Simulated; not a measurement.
# CrTe2 monolayer (2H): phonon inputs changed, part 2 of 2

Which inputs matter for the phonons of CrTe2 monolayer (2H), and which break the run?

DFT PBEsol, scalar-relativistic, plane waves, PAW; PAW set soft_1.

So far, highest frequency on the path or at a solved wavevector (cm⁻¹): step 3 (the dispersion) 346.

## (4) Test: a larger cell

The change under test: a larger cell. A larger cell should soften most modes. Against the base run the input also has a 2×2×1 q mesh, its own field response in place of the typed tensors and a cap on SCF iterations.

Contents of input.yaml:

```yaml
crystal:
  lattice:
    - [3.6192787824, 0.0, 0.0]
    - [-1.8096393912, 3.1343873689, 0.0]
    - [0.0, 0.0, 32.86]
  atoms:
    - { symbol: Cr, position: [0.3333333333, 0.6666666667, 0.3225806452] }
    - { symbol: Te, position: [0.6666666667, 0.3333333333, 0.3773638956] }
    - { symbol: Te, position: [0.6666666667, 0.3333333333, 0.2677973947] }
  periodic: [true, true, false]
kpoints:
  mp_grid: { grid: [12, 12, 1] }
hamiltonian:
  xc: pbesol
  pseudopotentials: { kind: paw, paw: { folder: soft_1 }, xc_functional: pbe }
scf:
  occupations: { method: fixed }
  max_iter: 60
output:
  eigenvalues: true
phonons:
  method: dfpt
  dielectric: true
  qmesh: [2, 2, 1]
  temperatures: { t_max: 1000, t_step: 50 }
  qpath:
    path:
      - [0.0, 0.0, 0.0]
      - [0.5, 0.0, 0.0]
      - [0.33333333, 0.33333333, 0.0]
      - [0.0, 0.0, 0.0]
    npoints: 10
  isolated: true
```

Started as:

```sh
$ dft run input.yaml --threads 8 --pin off --max-ram 16384MiB --backend cpu --events-out ev --progress --plain --runs-dir out
```

Numbers of over 12 decimals in the logs are rounded to 6 here.

Output:

```text
[...]
Crystal: 3 atoms, lattice volume = 372.771 Å³
Basis set: ecut = 420 eV, 7177 PW (Γ), exchange–correlation on 50×50×450 points (8 copies of the dense FFT grid, shifted against one another)
Bands: 28, of which v1, the nominal top of the filled ones, is band 23 counted from 1 (22 counted from 0)
Symmetry: 12 space group operations
k-points: 43 of 144 (irreducible under 2 space group operations, time reversal used)
[...]
SCF iter   1: F=—  HF=-17154.679898 eV  |F-HF|=—  |Δ(HF+E_count)|=         —  Δρ=6.93e-2  dr2=2.32e1  ethr=3.10e-3  ⟨swp⟩=7.0  Hψ=5707  notcnv=0  defer=112
[...]
SCF iter  14: F=-17152.124185 eV  HF=-17152.124185 eV  |F-HF|=2.91e-11  |Δ(HF+E_count)|=   1.46e-9  Δρ=7.15e-8  dr2=2.54e-11  ethr=1.00e-12  ⟨swp⟩=25.9  Hψ=12965  notcnv=0
SCF 1 converged in 14 iterations: F = -17152.124185 eV  dr2 = 2.54e-11
[...]
Bands: 24, of which v1, the nominal top of the filled ones, is band 23 counted from 1 (22 counted from 0)
k-points: 56
[...]
Eigensolver: Dense (56 Hₖ)
SCF iter   1: F=—  HF=-17152.105594 eV  |F-HF|=—  |Δ(HF+E_count)|=         —  Δρ=5.21e-5  dr2=4.59e-6  ethr=1.00e-1
[...]
SCF iter   5: F=-17152.105597 eV  HF=-17152.105597 eV  |F-HF|=3.60e-8  |Δ(HF+E_count)|=   4.68e-8  Δρ=1.60e-6  dr2=1.62e-8  ethr=8.32e-10
SCF 1 converged in 5 iterations: F = -17152.105597 eV  dr2 = 1.62e-8
[...]
SCF converged after 14 iterations
Free energy (F): -17152.124185 eV
[...]
Internal energy: -17152.124185 eV  (E = F + TS)
E sigma→0 (E₀):  -17152.124185 eV
Fermi energy:    -4.873696 eV
[...]
--- Band table (eV; the first three rows and the last of 43) ---
  k-point 0: bands = [... 19 lower, -5.9069, -5.4442, -5.4442, -5.0977, -2.3951, -2.3951, -2.3710, -2.3710, ... 1 higher]
  k-point 1: bands = [... 19 lower, -5.8742, -5.5232, -5.4840, -5.1070, -2.8892, -2.8278, -2.5764, -2.3836, ... 1 higher]
  k-point 2: bands = [... 19 lower, -5.7826, -5.7324, -5.7289, -5.1613, -3.6248, -3.4864, -3.0043, -2.4166, ... 1 higher]
  k-point 42: bands = [... 19 lower, -7.3453, -7.2502, -6.0558, -5.0496, -4.2387, -4.0262, -3.6742, -2.6894, ... 1 higher]
[...]
ASR residual: 5.700e-5 → 0.000e0 eV/Å²; symmetrization residual: 5.328e-5 eV/Å²
[...]
ASR residual per site (eV/Å²): 5.70e-5 3.56e-5 3.49e-5
  Γ frequencies (cm⁻¹): 0.00 0.00 0.00 80.85 80.85 127.27 208.54 208.54 256.63
  ε∞ (high-frequency dielectric tensor):
        7.406525     0.000000     0.000000
        0.000000     7.406525     0.000000
        0.000000     0.000000     1.191670
[...]
16.752522     0.000000     0.000000
        0.000000    16.752522     0.000000
        0.000000     0.000000     0.501202
[...]
Born effective charges Z* (e; rows j = field, columns β = displacement):
    site 0:
        -3.70560    0.00000    0.00000
         0.00000   -3.70560   -0.00000
         0.00000    0.00000   -0.08548
    site 1:
         1.85280   -0.00000    0.00000
        -0.00000    1.85280   -0.00000
         0.00000   -0.00000    0.04274
    site 2:
         1.85280   -0.00000   -0.00000
        -0.00000    1.85280    0.00000
        -0.00000    0.00000    0.04274
  Z* charge neutrality: 1.587e-3 e pre-enforcement
[...]
optical modes at Γ without the LO–TO term, one row a degenerate level:
      ω (cm⁻¹)  modes    IR ((D/Å)²/amu)
         80.85      2             0.0000
        127.27      1             0.0000
        208.54      2            14.6681
        256.63      1             0.0039
--- Phonons (arbitrary-q DFPT): 2 irreducible q on the 2×2×1 mesh ---
[...]
interpolated dispersion: 31 rows × 9 modes
[...]
```

It took 3.7 min on 8 threads of Arm Neoverse V1, shared host; peak memory 2.4 GiB; 28 min of CPU time.

The run finished. A setting was moved off its sound value on purpose, so it serves as a test and not as the result.

The fault put into the input: a cell 6 % too long on each side.

## (5) Test: first element's mass doubled

The change under test: first element's mass doubled. Force constants stay, and frequencies scale with the masses. Against the base run the input also has a 2×2×1 q mesh and no typed dielectric and Born tensors.

Changes to input.yaml since step 4:

```diff
@@ -2,5 +2,5 @@
   lattice:
-    - [3.6192787824, 0.0, 0.0]
-    - [-1.8096393912, 3.1343873689, 0.0]
-    - [0.0, 0.0, 32.86]
+    - [3.4144139457, 0.0, 0.0]
+    - [-1.7072069728, 2.956969216, 0.0]
+    - [0.0, 0.0, 31.0]
   atoms:
@@ -17,3 +17,2 @@
   occupations: { method: fixed }
-  max_iter: 60
 output:
@@ -22,3 +21,2 @@
   method: dfpt
-  dielectric: true
   qmesh: [2, 2, 1]
@@ -32,2 +30,2 @@
     npoints: 10
-  isolated: true
+  masses: [{ species: Cr, mass: 103.992 }]
```

Output:

```text
[...]
Crystal: 3 atoms, lattice volume = 312.986 Å³
Basis set: ecut = 420 eV, 6115 PW (Γ), exchange–correlation on 48×48×432 points (8 copies of the dense FFT grid, shifted against one another)
Bands: 28, of which v1, the nominal top of the filled ones, is band 23 counted from 1 (22 counted from 0)
Symmetry: 12 space group operations
k-points: 19 of 144 (irreducible under 6 space group operations, time reversal used)
[...]
SCF iter   1: F=—  HF=-17154.536599 eV  |F-HF|=—  |Δ(HF+E_count)|=         —  Δρ=6.27e-2  dr2=1.37e1  ethr=3.10e-3  ⟨swp⟩=7.0  Hψ=2609  notcnv=0  defer=53
[...]
SCF iter  15: F=-17152.628774 eV  HF=-17152.628774 eV  |F-HF|=2.91e-11  |Δ(HF+E_count)|=  4.73e-11  Δρ=1.20e-8  dr2=4.52e-13  ethr=1.00e-12  ⟨swp⟩=26.9  Hψ=5120  notcnv=0
SCF 1 converged in 15 iterations: F = -17152.628774 eV  dr2 = 4.52e-13
[...]
SCF converged after 15 iterations
Free energy (F): -17152.628774 eV
[...]
Internal energy: -17152.628774 eV  (E = F + TS)
E sigma→0 (E₀):  -17152.628774 eV
Fermi energy:    -4.859249 eV
[...]
--- Band table (eV; the first three rows and the last of 19) ---
  k-point 0: bands = [... 19 lower, -6.0943, -5.4928, -5.4928, -5.2130, -1.4763 (-1.4763°), -1.4763 (-1.4763°), -1.4565, -1.4565, ... 1 higher]
  k-point 1: bands = [... 19 lower, -6.0468, -5.5871, -5.5164, -5.2165, -2.1125, -2.0514, -1.7207 (-1.7207°), -1.5040, ... 1 higher]
  k-point 2: bands = [... 19 lower, -5.9124, -5.8331, -5.7235, -5.2668, -3.1391, -2.9267, -2.3183, -1.5726, ... 1 higher]
  k-point 18: bands = [... 19 lower, -8.3475, -7.7632, -6.1795, -4.8592, -4.2715, -3.5978, -3.2808, -1.6354, ... 1 higher]
  ° read free of the cell's end (the report's vacuum.weakly_bound_levels)
[...]
ASR residual: 7.003e-5 → 0.000e0 eV/Å²; symmetrization residual: 3.147e-5 eV/Å²
[...]
ASR residual per site (eV/Å²): 7.00e-5 4.42e-5 5.50e-5
  Γ frequencies (cm⁻¹): 0.00 0.00 0.00 107.64 107.64 166.92 210.53 210.53 264.63
--- Phonons (arbitrary-q DFPT): 2 irreducible q on the 2×2×1 mesh ---
[...]
interpolated dispersion: 31 rows × 9 modes
[...]
```

Run time: 89 s. Hardware: 8 threads; peak memory 1.8 GiB; 11 min of CPU time.

This step gave:

```
sum-rule residual before enforcement                       : 7.00e-5 eV/Å²
highest frequency on the path or at a solved wavevector    : 264.6 cm⁻¹
mean frequency                                             : 145.5 cm⁻¹
highest optical mode at the zone centre (no LO-TO term)    : 264.6 cm⁻¹
lowest mode on the q mesh (acoustic modes at Γ apart)      : 75.85 cm⁻¹
zero-point energy per atom                                 : 27.06 meV
heat capacity at 300 K                                     : 23.78 J/(mol atoms K)
vibrational entropy at 300 K                               : 37.26 J/(mol atoms K)
edges of the widest gap between branches, on path and mesh : 166.9, 202.9 cm⁻¹
```

Frequencies (cm⁻¹) solved at each irreducible wavevector; negative means imaginary. Frequencies by wavevector, by row:

| q in reciprocal lattice units | star | mode 1 | mode 2 | mode 3 | mode 4 | mode 5 | mode 6 | mode 7 | mode 8 | mode 9 |
| --- | --- | --- | --- | --- | --- | --- | --- | --- | --- | --- |
| 0 0 0 | 1 | 0 | 0 | 0 | 107.6 | 107.6 | 166.9 | 210.5 | 210.5 | 264.6 |
| 0 -0.5 0 | 3 | 75.8 | 96.5 | 101.8 | 123.7 | 144.8 | 159.7 | 203.1 | 218.4 | 231.1 |

With first element's mass doubled the lowest optical mode at Γ goes from 107.6 to 107.6 cm⁻¹ and the highest from 346.1 to 264.6 cm⁻¹.

## (6) Results

| Property | Result |
| --- | --- |
| highest optical mode at the zone centre (no LO-TO term), base | 346 cm⁻¹ |
| lowest optical zone-centre mode, base | 108 cm⁻¹ |
| highest optical mode at the zone centre (no LO-TO term), first element's mass doubled | 265 cm⁻¹ |
| lowest optical zone-centre mode, first element's mass doubled | 108 cm⁻¹ |

In words: With a larger cell the modes at Γ move by up to 89.5 cm⁻¹, and the result is not to be trusted. With first element's mass doubled the lowest optical mode at Γ goes from 107.6 to 107.6 cm⁻¹ and the highest from 346.1 to 264.6 cm⁻¹. The phonon runs are without spin polarisation, although Cr often carries a moment. In a sheet or slab the interpolated bending branch near Γ is rough, since the rotational sum rule isn't imposed. Dielectric tensors refer to the cell with its vacuum. Spin-orbit coupling is left out, which can matter for the heavy elements here. The PAW files were made for PBE and serve the other functionals too. The starting cell was built on a prototype and not taken from a measurement. These are harmonic frequencies at zero temperature: anharmonic shifts, linewidths and thermal expansion are left out.

[Logs are printed without paths, hosts, clocks, repeated set-up lines and the standing remarks that a program may print on its own settings, such as how far it seeks lower states.]

[Hosts, paths, dates, database ids (printed as entryN), source tags and the programs' standing remarks are cut or masked in the printed files.]
